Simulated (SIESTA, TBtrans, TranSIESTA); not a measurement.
# Green-function transport: 4 layers of NaCl(001) between Na(100) leads, part 2 of 3

Wanted: T(E) and the current-voltage curve of 4 layers of NaCl(001) between Na(100) leads. The current runs along the third cell vector; the first and last atoms are layers of the leads.

SIESTA 5.4.2, TranSIESTA 5.4.2 and TBtrans 5.4.2; PBE, numerical atomic orbitals (DZP), PseudoDojo norm-conserving files converted to PSML; Green functions with half-infinite leads (the session's first sound run).

So far. Step 2 (One principal layer of the lead): SIESTA lists orbital radii in bohr. The longest on the lead's atoms, 8.81 bohr, is 4.66 Å, so two such orbitals overlap up to 9.32 Å; the nearest atoms of layers two apart are 10.91 Å apart. The projectors of the pseudopotentials let the Hamiltonian reach a little farther than the overlap.

### 3. Self-consistent junction, 0 V

This step: PBE, numerical atomic orbitals (DZP), PseudoDojo norm-conserving files converted to PSML; open system by non-equilibrium Green functions (TranSIESTA 5.4.2).

The scattering region is made self-consistent with the leads attached; the density comes from a contour in the complex plane, and the charge is free to flow in or out.

The input, DEV.fdf:

```
SystemLabel DEV
NumberOfAtoms 20
NumberOfSpecies 2
%block ChemicalSpeciesLabel
  1 11 Na
  2 17 Cl
%endblock ChemicalSpeciesLabel
LatticeConstant 1.0 Ang
%block LatticeVectors
  4.200000 0.000000 0.000000
  0.000000 4.200000 0.000000
  0.000000 0.000000 36.950000
%endblock LatticeVectors
AtomicCoordinatesFormat Ang
%block AtomicCoordinatesAndAtomicSpecies
  0.000000 0.000000 1.050000 1
  2.100000 2.100000 3.150000 1
  0.000000 0.000000 5.250000 1
  2.100000 2.100000 7.350000 1
  0.000000 0.000000 9.450000 1
  2.100000 2.100000 11.550000 1
  2.100000 2.100000 14.350000 2
  0.000000 0.000000 14.350000 1
  0.000000 0.000000 17.100000 2
  2.100000 2.100000 17.100000 1
  2.100000 2.100000 19.850000 2
  0.000000 0.000000 19.850000 1
  0.000000 0.000000 22.600000 2
  2.100000 2.100000 22.600000 1
  0.000000 0.000000 25.400000 1
  2.100000 2.100000 27.500000 1
  0.000000 0.000000 29.600000 1
  2.100000 2.100000 31.700000 1
  0.000000 0.000000 33.800000 1
  2.100000 2.100000 35.900000 1
%endblock AtomicCoordinatesAndAtomicSpecies
XC.Functional GGA
XC.Authors PBE
PAO.BasisSize DZP
PAO.EnergyShift 0.01 Ry
PAO.SplitNorm 0.15
Mesh.Cutoff 300 Ry
ElectronicTemperature 300 K
Spin non-polarized
MaxSCFIterations 200
SCF.MustConverge true
SCF.DM.Tolerance 0.002
SCF.H.Tolerance 0.03 eV
TS.SCF.DM.Tolerance 0.0001
TS.SCF.H.Tolerance 2.205e-04 Ry
SCF.Mixer.Method Pulay
SCF.Mixer.Weight 0.05
SCF.Mixer.History 10
WriteMullikenPop 1
%block kgrid.MonkhorstPack
  6 0 0 0.0
  0 6 0 0.0
  0 0 2 0.0
%endblock kgrid.MonkhorstPack
%block TS.Elecs
  Left
  Right
%endblock TS.Elecs
%block TS.Elec.Left
  HS ELEC.TSHS
  DM-init bulk
  chemical-potential Left
  semi-inf-direction -A3
  electrode-position 1
  bulk true
  Eta 0.0001 eV
  Out-of-core true
  tbt.Out-of-core false
%endblock TS.Elec.Left
%block TS.Elec.Right
  HS ELEC.TSHS
  DM-init bulk
  chemical-potential Right
  semi-inf-direction +A3
  electrode-position end -1
  bulk true
  Eta 0.0001 eV
  Out-of-core true
  tbt.Out-of-core false
%endblock TS.Elec.Right
%block TS.ChemPots
  Left
  Right
%endblock TS.ChemPots
%block TS.ChemPot.Left
  mu V/2
  contour.eq
    begin
      C-Left
      T-Left
    end
%endblock TS.ChemPot.Left
%block TS.Contour.C-Left
  part circle
  from -80.0 eV + V/2 to -10 kT + V/2
  points 40
  method g-legendre
%endblock TS.Contour.C-Left
%block TS.Contour.T-Left
  part tail
  from prev to inf
  points 10
  method g-fermi
%endblock TS.Contour.T-Left
%block TS.ChemPot.Right
  mu -V/2
  contour.eq
    begin
      C-Right
      T-Right
    end
%endblock TS.ChemPot.Right
%block TS.Contour.C-Right
  part circle
  from -80.0 eV - V/2 to -10 kT - V/2
  points 40
  method g-legendre
%endblock TS.Contour.C-Right
%block TS.Contour.T-Right
  part tail
  from prev to inf
  points 10
  method g-fermi
%endblock TS.Contour.T-Right
TS.Elecs.Neglect.Principal true
TS.Contours.Eq.Pole 2.5 eV
%block TS.Contours.nEq
  neq
%endblock TS.Contours.nEq
%block TS.Contour.nEq.neq
  part line
  from -|V|/2 - 5 kT to |V|/2 + 5 kT
  delta 0.02 eV
  method mid-rule
%endblock TS.Contour.nEq.neq
Diag.ParallelOverK true
SaveElectrostaticPotential true
DM.UseSaveDM true
SolutionMethod transiesta
TS.Voltage 0 eV
TS.SCF.dQ.Converge false
TS.Contours.nEq.Eta 0.005 eV
```

On the command line:

```console
OMP_NUM_THREADS=1 mpirun -n 4 siesta DEV.fdf > main.scf0.out
```

The program printed:

```text
[set-up: chosen lines alone; mixer, timer, moment and ruler lines and repeats of a warning are left out throughout]
                           *  WELCOME TO SIESTA  *
reinit: Reading from file DEV.fdf
reinit: System Label: DEV
Semicore shell(s) with  8 electrons included in the valence for Na
# WARNING: This information might be incomplete!
siesta: System type = bulk
initatomlists: Number of atoms, orbitals, and projectors:     20   196   200
redata: Spin configuration                          = none
redata: Mesh Cutoff                                 =   300.0000 Ry
redata: Max. number of SCF Iter                     =      200
Total number of electrons:   172.000000
siesta: k-grid: Number of k-points = 46
Electrode: Left has very few k-points in the semi-infinite direction, at least 20 is recommended.
ts: Voltage                                         =    0.0000 Volts
ts: Electronic temperature                          =  300.000000 K
ts: Solution method                                 =    BTD
ts:           >> Electrodes <<
ts: >> Left
ts:   Semi-infinite direction for electrode         = negative wrt. E3
ts:   Chemical shift                                =    0.000000 eV
ts:   Electronic temperature                        =  300.000000 K
ts:   Bulk H, S in electrode region                 =    T
ts: >> Right
ts:   Semi-infinite direction for electrode         = positive wrt. E3
ts:   Chemical shift                                =    0.000000 eV
ts:   Electronic temperature                        =  300.000000 K
ts:   Bulk H, S in electrode region                 =    T
ts:            >> Residual contour <<
ts:    Number of poles                              =   16
ts:          >> Equilibrium contour <<
 Left principal cell is perfect!
 Right principal cell is perfect!
Attempting to read DM, EDM from TSDE file... Failed...
Attempting to read DM from file... Failed...
transiesta: Initialization run using siesta
InitMesh: MESH = 48 x 48 x 400 = 921600
InitMesh: Mesh cutoff (required, used) =   300.000   323.887 Ry
[...]
iscf     Eharris(eV)        E_KS(eV)     FreeEng(eV)     dDmax    Ef(eV) dHmax(eV)
   scf:    1   -21701.350023   -21688.192347   -21688.204048  0.524103 -3.105378 14.215881
   scf:    2   -21683.902391   -21688.083643   -21688.100229  0.069469 -3.329734 12.089607
   scf:    3   -21689.199789   -21689.311231   -21689.324648  0.036647 -3.163424  4.215003
   scf:    4   -21689.495307   -21689.413384   -21689.427485  0.010042 -3.156604  2.923305
   scf:    5   -21688.976521   -21689.389124   -21689.404095  0.047846 -3.217164  6.034098
   scf:    6   -21689.016029   -21689.587675   -21689.603924  0.037741 -3.250842  3.683205
   scf:    7   -21689.505814   -21689.681891   -21689.696678  0.034076 -3.241766  1.799027
   scf:    8   -21689.682953   -21689.682444   -21689.697237  0.000337 -3.240546  1.836509
   scf:    9   -21689.505491   -21689.614166   -21689.628801  0.010538 -3.277568  1.587696
   scf:   10   -21689.717694   -21689.716497   -21689.731534  0.017771 -3.248315  0.993299
   scf:   11   -21689.634931   -21689.703747   -21689.719232  0.008024 -3.264853  1.571602
   scf:   12   -21689.730500   -21689.724385   -21689.739628  0.003425 -3.250043  0.260201
   scf:   13   -21689.725555   -21689.725125   -21689.740340  0.000611 -3.251003  0.090366
   scf:   14   -21689.725006   -21689.725270   -21689.740449  0.000973 -3.253317  0.066742
   scf:   15   -21689.725322   -21689.725321   -21689.740516  0.000733 -3.252279  0.006574
SCF Convergence by DM+H criterion
max |DM_out - DM_in|         :     0.0007330247
max |H_out - H_in|      (eV) :     0.0065742741
SCF cycle converged after 15 iterations
[...]
*  WELCOME TO TRANSIESTA  *
[...]
transiesta: Initializing bulk DM in electrodes.
[...]
transiesta: Charge distribution, target =    172.00000
Total charge                  [Q]  :    171.98245
Device                        [D]  :     99.80010
Left                          [E1] :    35.78120
Left                 / device [C1] :     0.20057
Right                         [E2] :    35.78120
Right                / device [C2] :     0.20057
Other                         [O]  :      0.21880
Excess charge                [dQ]  : -1.75548E-02
ts-q:         D        E1        C1        E2        C2         dQ
ts-q:    99.808    35.781     0.252    35.781     0.256  0.978E-01
[...]
iscf     Eharris(eV)        E_KS(eV)     FreeEng(eV)     dDmax    Ef(eV) dHmax(eV)
ts-scf:    1   -24525.538142   -24524.262307   -24524.262307  0.020902 -3.252279  0.778530
ts-q:    99.763    35.781     0.052    35.781    -0.131 -0.535E+00
ts-scf:    2   -24510.311632   -24518.093836   -24518.093836  0.078984 -3.252279  7.027664
ts-q:    99.766    35.781     0.034    35.781     0.201 -0.219E+00
ts-scf:    3   -24522.726265   -24521.165877   -24521.165877  0.069989 -3.252279  5.245676
ts-q:    99.772    35.781     0.177    35.781     0.181 -0.891E-01
ts-scf:    4   -24523.770861   -24522.647896   -24522.647896  0.028975 -3.252279  0.767473
ts-q:    99.775    35.781     0.181    35.781     0.158 -0.105E+00
ts-scf:    5   -24521.886586   -24522.274645   -24522.274645  0.005808 -3.252279  1.269836
ts-q:    99.796    35.781     0.209    35.781     0.201 -0.125E-01
ts-scf:    6   -24523.692837   -24522.986717   -24522.986717  0.012900 -3.252279  0.353160
ts-q:    99.847    35.781     0.241    35.781     0.252  0.122E+00
ts-scf:    7   -24524.225869   -24523.627101   -24523.627101  0.029036 -3.252279  1.063245
ts-q:    99.846    35.781     0.224    35.781     0.260  0.111E+00
ts-scf:    8   -24523.441525   -24523.540667   -24523.540667  0.006751 -3.252279  1.676844
ts-q:    99.827    35.781     0.198    35.781     0.239  0.447E-01
ts-scf:    9   -24522.719586   -24523.141515   -24523.141515  0.011523 -3.252279  1.383977
ts-q:    99.830    35.781     0.212    35.781     0.235  0.575E-01
ts-scf:   10   -24523.355844   -24523.250566   -24523.250566  0.004970 -3.252279  0.990838
ts-q:    99.820    35.781     0.210    35.781     0.214  0.252E-01
ts-scf:   11   -24522.806728   -24523.036355   -24523.036355  0.009440 -3.252279  0.246950
ts-q:    99.817    35.781     0.211    35.781     0.208  0.179E-01
ts-scf:   12   -24522.928521   -24522.983727   -24522.983727  0.002605 -3.252279  0.148586
ts-q:    99.815    35.781     0.210    35.781     0.206  0.120E-01
ts-scf:   13   -24522.879393   -24522.932181   -24522.932181  0.001010 -3.252279  0.140341
ts-q:    99.813    35.781     0.206    35.781     0.206  0.658E-02
ts-scf:   14   -24522.853803   -24522.893727   -24522.893727  0.001610 -3.252279  0.010765
ts-q:    99.814    35.781     0.206    35.781     0.208  0.991E-02
ts-scf:   15   -24522.940390   -24522.916760   -24522.916760  0.000748 -3.252279  0.052442
ts-q:    99.814    35.781     0.206    35.781     0.207  0.753E-02
ts-scf:   16   -24522.880853   -24522.899056   -24522.899056  0.000516 -3.252279  0.014651
ts-q:    99.814    35.781     0.206    35.781     0.206  0.775E-02
ts-scf:   17   -24522.902370   -24522.900693   -24522.900693  0.000116 -3.252279  0.000970
ts-q:    99.814    35.781     0.206    35.781     0.207  0.778E-02
ts-scf:   18   -24522.901001   -24522.900844   -24522.900844  0.000008 -3.252279  0.001452
SCF Convergence by DM+H criterion
max |DM_out - DM_in|         :     0.0000079533
max |H_out - H_in|      (eV) :     0.0014519665
     Q(TS) - Q(dev)          :     0.0077825754
SCF cycle converged after 18 iterations
[...]
siesta: E_KS(eV) =           -21689.8637
[...]
Max    0.112692    constrained
[...]
Max    0.112692    constrained
[...]
transiesta: Charge distribution, target =    172.00000
Total charge                  [Q]  :    172.00778
Device                        [D]  :     99.81362
Left                          [E1] :    35.78120
Left                 / device [C1] :     0.20646
Right                         [E2] :    35.78120
Right                / device [C2] :     0.20650
Other                         [O]  :      0.21880
Excess charge                [dQ]  :  7.78258E-03
[...]
siesta: Final energy (eV):
siesta:  Band Struct. =   -4946.008356
siesta:       Kinetic =   12724.497100
siesta:       Hartree =   10874.554031
siesta:         Edftu =       0.000000
siesta:       Eso     =       0.000000
siesta:    Ext. field =       0.000000
siesta:         Exch. =   -3283.160930
siesta:         Corr. =    -197.793397
siesta:     Bulk bias =       0.000000
siesta:   Exch.-corr. =   -3480.954327
siesta:  Ion-electron =  -35107.908090
siesta:       Ion-ion =   -6700.052444
siesta:       Ekinion =       0.000000
siesta: D3 dispersion =       0.000000
siesta:         Total =  -21689.863730
ts:         E-dN  =       0.000000
ts:     Band Stru =   -2655.910747
ts:       Kinetic =    6668.090827
ts:      Ion-elec =  -31884.538931
ts:         Total =  -24522.900844
siesta:         Fermi =      -3.252279
siesta: Atomic forces (eV/Ang):
siesta:      1   -0.000000    0.000000   -0.035137
siesta:      2    0.000000   -0.000000   -0.063704
siesta:      3   -0.000000    0.000001    0.053723
siesta:      4    0.000000   -0.000001   -0.006520
siesta:      5   -0.000000    0.000001   -0.000850
siesta:      6   -0.000000    0.000000   -0.024587
siesta:      7    0.000000   -0.000001   -0.016876
siesta:      8   -0.000000   -0.000000   -0.112651
siesta:      9    0.000000    0.000001    0.004606
siesta:     10   -0.000000   -0.000001   -0.055848
siesta:     11    0.000000    0.000001   -0.004775
siesta:     12   -0.000000   -0.000001    0.056188
siesta:     13    0.000000   -0.000001    0.016737
siesta:     14   -0.000000   -0.000000    0.112692
siesta:     15   -0.000000    0.000000    0.024302
siesta:     16   -0.000000    0.000001    0.001008
siesta:     17    0.000000   -0.000001    0.006426
siesta:     18   -0.000000    0.000001   -0.053716
siesta:     19    0.000000   -0.000000    0.063774
siesta:     20   -0.000000    0.000000    0.035210
siesta: ----------------------------------------
siesta:    Tot    0.000000   -0.000000   -0.000000
[...]
WARNING: BASIS_ENTHALPY and BASIS_HARRIS_ENTHALPY files are deprecated. They will be removed in future releases.
[...]
Mulliken Atomic Populations:
Atom #   charge [q] valence [e]  Species
     1     0.000000    9.000000  Na
     2    -0.000088    9.000088  Na
     3    -0.004996    9.004996  Na
     4     0.011252    8.988748  Na
     5     0.004793    8.995207  Na
     6    -0.043305    9.043305  Na
     7    -0.052415    7.052415  Cl
     8     0.092765    8.907235  Na
     9    -0.073523    7.073523  Cl
    10     0.061657    8.938343  Na
    11    -0.073523    7.073523  Cl
    12     0.061657    8.938343  Na
    13    -0.052415    7.052415  Cl
    14     0.092761    8.907239  Na
    15    -0.043301    9.043301  Na
    16     0.004753    8.995247  Na
    17     0.011237    8.988763  Na
    18    -0.005002    9.005002  Na
    19    -0.000088    9.000088  Na
    20     0.000000    9.000000  Na
--------------------
 Total    -0.007783
[...]
Job completed
Job completed
```

Run time: 51 s. Hardware: 4 MPI ranks of Arm Neoverse V2, shared host; peak memory 1 GiB.

Numbers from this step:

```
orbitals                         : 196
excess charge of the open region : 0.00778 e
```

The open region is not held to a fixed charge; it ends 0.0078 electron over neutrality, which is small.

### 4. T(E) at 0 V

This step: PBE, numerical atomic orbitals (DZP), PseudoDojo norm-conserving files converted to PSML; open system by non-equilibrium Green functions (TBtrans 5.4.2).

T(E) comes from the Green function of the saved Hamiltonian with both leads attached, energy by energy.

The input, TBT.fdf:

```
TS.Voltage 0 eV
%block TBT.k
  12 0 0 0.0
  0 12 0 0.0
  0 0 1 0.0
%endblock TBT.k
%block TBT.Contour.line
  from -1.02 eV to 1.02 eV
  delta 0.04 eV
  method mid-rule
%endblock TBT.Contour.line
TBT.T.Bulk true
TBT.DOS.Gf true
TBT.T.Eig 0
TBT.Elecs.Eta 0.0001 eV
%include DEV.fdf
```

On the command line:

```console
OMP_NUM_THREADS=1 mpirun -n 4 tbtrans TBT.fdf > main.tbt0.out
```

The program printed:

```text
[set-up: chosen lines alone; mixer, timer, moment and ruler lines and repeats of a warning are left out throughout]
                           *  WELCOME TO TBtrans  *
reinit: Reading from file TBT.fdf
reinit: System Label: DEV
tbt: Number of transport k-points = 74
tbt: Electronic temperature (reference)             =  300.0000 K
tbt: No applied bias
tbt:           >> Electrodes <<
tbt: >> Left
tbt:   Chemical shift                               =    0.000000 eV
tbt:   Electronic temperature                       =  300.000000 K
tbt:   Electrode self-energy imaginary Eta          =  0.1000E-03 eV
tbt: >> Right
tbt:   Chemical shift                               =    0.000000 eV
tbt:   Electronic temperature                       =  300.000000 K
tbt:   Electrode self-energy imaginary Eta          =  0.1000E-03 eV
ts:              >> TBtrans contour <<
 Left principal cell is perfect!
 Right principal cell is perfect!
Region (12): [A]-device
  [ 5 -- 16 ]
  [ 1 -- 4 ]
  [ 5 -- 8 ]
  [ 17 -- 20 ]
  [ 13 -- 16 ]
Region (3): [TRI] device region
tbt: [memory] sum of electrode and sparse: 1.896 MB
tbt: Estimated file size of DEV.TBT.nc: 2.871 MB
[...]
Currents (ensure entire Fermi function window):
Left -> Right, V [V] / I [A]:  0.00000     V /  0.00000     A
Left -> Right, V [V] / P [W]:  0.00000     V /  0.00000     W
```

Run time: 8.5 s. Hardware: 4 MPI ranks; peak memory 0.17 GiB.

This step gave:

```yaml
transmission_at_the_fermi_level: 0.001192
open_channels_of_the_lead: 1.229
conductance: 0.001208 G₀
conductance_per_area: 5.31e11 S/m²
thermopower: -23.88 μV/K
```

One spin. Transmission against energy, zero at the Fermi level:

```csv
energy (eV),transmission
-1.000,9.7e-5
-0.920,1.1e-4
-0.800,1.5e-4
-0.720,1.7e-4
-0.600,2.3e-4
-0.520,2.7e-4
-0.440,3.3e-4
-0.320,4.6e-4
-0.240,5.7e-4
-0.160,7.3e-4
-0.040,0.00105
0.000,0.00119
0.040,0.00136
0.160,0.00204
0.240,0.00270
0.320,0.00361
0.440,0.00566
0.520,0.00767
0.600,0.0104
0.720,0.0163
0.800,0.0218
0.920,0.0327
1.000,0.0418
```

At the mean Fermi level; k in fractions of b1, b2. Transmission by k, the first 40 of 74 rows:

```csv
k1,k2,weight,t
-0.4167,0,0.01389,5.07e-7
-0.3333,0,0.01389,1.06e-5
-0.25,0,0.01389,1.90e-5
-0.1667,0,0.01389,0.00213
-0.08333,0,0.01389,0.01878
0,0,0.006944,0.03914
0.5,0,0.006944,4.00e-6
-0.4167,0.08333,0.01389,2.04e-7
-0.3333,0.08333,0.01389,3.39e-6
-0.25,0.08333,0.01389,2.19e-5
-0.1667,0.08333,0.01389,0.001221
-0.08333,0.08333,0.01389,0.009365
0,0.08333,0.01389,0.01878
0.08333,0.08333,0.01389,0.009365
0.1667,0.08333,0.01389,0.001221
0.25,0.08333,0.01389,2.19e-5
0.3333,0.08333,0.01389,3.39e-6
0.4167,0.08333,0.01389,2.04e-7
0.5,0.08333,0.01389,1.12e-6
-0.4167,0.1667,0.01389,2.75e-7
-0.3333,0.1667,0.01389,3.94e-7
-0.25,0.1667,0.01389,2.38e-5
-0.1667,0.1667,0.01389,2.60e-4
-0.08333,0.1667,0.01389,0.001221
0,0.1667,0.01389,0.00213
0.08333,0.1667,0.01389,0.001221
0.1667,0.1667,0.01389,2.60e-4
0.25,0.1667,0.01389,2.38e-5
0.3333,0.1667,0.01389,3.94e-7
0.4167,0.1667,0.01389,2.75e-7
0.5,0.1667,0.01389,4.55e-8
-0.4167,0.25,0.01389,2.80e-8
-0.3333,0.25,0.01389,1.69e-6
-0.25,0.25,0.01389,1.34e-5
-0.1667,0.25,0.01389,2.38e-5
-0.08333,0.25,0.01389,2.19e-5
0,0.25,0.01389,1.90e-5
0.08333,0.25,0.01389,2.19e-5
0.1667,0.25,0.01389,2.38e-5
0.25,0.25,0.01389,1.34e-5
```

Mulliken DOS an atom, one spin over height of the atomic layer and energy from the Fermi level.

Ten even steps from '_' (0.002 states/eV) to '@' (0.328 states/eV), each cell a mean:
```
**%%..____..%%**
**@@..____..@@**
**@@..____..@@**
**@@..____..@@**
++@@..____..@@++
++@@..____..@@++
++@@..____..@@++
++@@..____..@@++
++%%..____..%%++
++%%________%%++
++%%________%%++
++%%________%%++
++%%________%%++
==##________##==
==##________##==
==##________##==
==##________##==
==**________**==
==**________**==
==**________**==
==**________**==
==++________++==
```
Columns: height of the atomic layer (Å) from 9.45 to 27.5 (not evenly spaced); rows upwards: energy from the Fermi level (eV) from -1 to 1.

One spin. The open channels of the lead by energy, zero at the Fermi level:

```csv
energy (eV),open channels of the lead
-1.000,0.840
-0.920,0.840
-0.880,0.895
-0.800,0.951
-0.720,0.951
-0.640,0.951
-0.600,1.01
-0.520,1.01
-0.440,1.01
-0.360,1.03
-0.320,1.03
-0.240,1.12
-0.160,1.17
-0.120,1.23
-0.040,1.23
0.000,1.23
0.040,1.23
0.120,1.23
0.160,1.28
0.240,1.28
0.320,1.28
0.360,1.34
0.440,1.34
0.520,1.37
0.600,1.48
0.640,1.48
0.720,1.48
0.800,1.46
0.880,1.44
0.920,1.33
1.000,1.27
```

One spin; device region. Density of states, device against energy, zero at the Fermi level; read off at these points:

```csv
energy (eV),"density of states, device (states/eV)"
-1.000,0.739
-0.920,0.747
-0.800,0.810
-0.720,0.832
-0.600,0.843
-0.520,0.869
-0.440,0.871
-0.320,0.878
-0.240,0.930
-0.160,0.970
-0.040,1.04
0.000,1.05
0.040,1.06
0.160,1.07
0.240,1.10
0.320,1.11
0.440,1.17
0.520,1.20
0.600,1.29
0.720,1.36
0.760,1.38
0.800,1.36
0.920,1.28
1.000,1.27
```

The conductance is 0.00121 G0. The thermopower is negative, since T(E) rises through the Fermi level. By hand: With G0 = 2e²/h = 77.48 µS, G = 0.00121 × 77.48 µS = 0.0936 µS, a resistance of 10.7 MΩ a cell. Mott's formula S = −(π²k²T/3e) d ln T/dE has the factor 7.33 µV/K × eV at 300 K; T(−0.05 eV) = 0.001018 and T(+0.05 eV) = 0.001406 give a slope of 3.23 per eV and S ≈ -23.7 µV/K, against -23.9 from the full integral. Per area that is a resistance of 1.88 Ω µm². The largest transmission lies at normal incidence, 0.039.

(Part 2 of 3 ends here.)

[Logs are printed without paths, hosts, clocks, repeated set-up lines and the standing remarks that a program may print on its own settings, such as how far it seeks lower states.]

[Hosts, paths, dates, database ids (printed as entryN), source tags and the programs' standing remarks are cut or masked in the printed files.]

[The hand estimate by Mott's formula is printed only where it lies within 25 % of the full integral.]
